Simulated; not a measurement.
## Simulated STM of Nb(110)-(2x1) missing row: cost of one run

Plane-wave DFT, PBE, built-in PAW; Tersoff-Hamann images. The cell holds 7 atoms.

Input file input.yaml:

```yaml
crystal:
  lattice:
    - [5.715767665, 0.0, 0.0]
    - [0.9526279442, 2.6944387171, 0.0]
    - [0.0, 0.0, 24.0003571337]
  atoms:
    - { symbol: Nb, position: [0.0, 0.0, 0.3541613965] }
    - { symbol: Nb, position: [0.5, 0.0, 0.3541613965] }
    - { symbol: Nb, position: [0.25, 0.5, 0.4513871322] }
    - { symbol: Nb, position: [0.75, 0.5, 0.4513871322] }
    - { symbol: Nb, position: [0.0014295185, 0.0183047599, 0.5496054537] }
    - { symbol: Nb, position: [0.4985704815, -0.0183047599, 0.5496054537] }
    - { symbol: Nb, position: [0.25, 0.5, 0.6341165783] }
kpoints:
  mp_grid: { grid: [12, 22, 1] }
hamiltonian:
  xc: pbe
scf:
  occupations: { method: fermi_dirac, width: 0.05 }
  convergence: { dr2_threshold: 1.0e-09 }
  n_extra_bands: 17
efield:
  axis: 3
  dipole_correction: true
  ramp_position: 0.97
  ramp_width: 0.06
output:
  band_densities: [{ e_range: [-0.4, 0] }, { e_range: [0, 0.4] }]
  write_potential: true
  write_density: true
  volumetric_format: npy
accuracy: medium
```

On the command line:

```
dft run input.yaml --threads 2 --pin off --max-ram 3072MiB --backend cpu --events-out ev --progress --plain --runs-dir out
```

The cutoff in use is 420 eV. For reference, a run of the same kind (7 atoms, 10 k-points, 63 bands and 7,213 plane waves; 11 SCF cycles) took 6.1 s and 0.73 GiB on the same hardware.

Q: Estimate wall time and peak memory on 2 threads of Intel Xeon 6975P-C (Granite Rapids), shared host.

A cutoff of 420 eV is a sphere of radius 10.5 Å⁻¹, so a cell of 370 Å³ holds about V·G³/6π² = 7,224 plane waves. At two electrons a band, the 91 electrons need 46 bands, and 17 more are carried. Symmetry cuts the 12×22×1 mesh from 264 to 134 points. The run has 134 k-points, 63 bands and 7,213 plane waves. Taking the work of a cycle as k-points × spins × bands × plane waves, that is 13 times the reference, or 81 s at the reference's 11 cycles. The run needed as many. One copy of the wavefunctions takes 0.91 GiB at 16 bytes a coefficient, against 0.068 GiB in the reference; grids, projectors and work arrays come on top. Measured: about 81 s, with a peak of 3 GiB. The estimate holds within 25 %.

[Logs are printed without paths, hosts, clocks, repeated set-up lines and the standing remarks that a program may print on its own settings, such as how far it seeks lower states.]

[Hosts, paths, dates, database ids (printed as entryN), source tags and the programs' standing remarks are cut or masked in the printed files.]
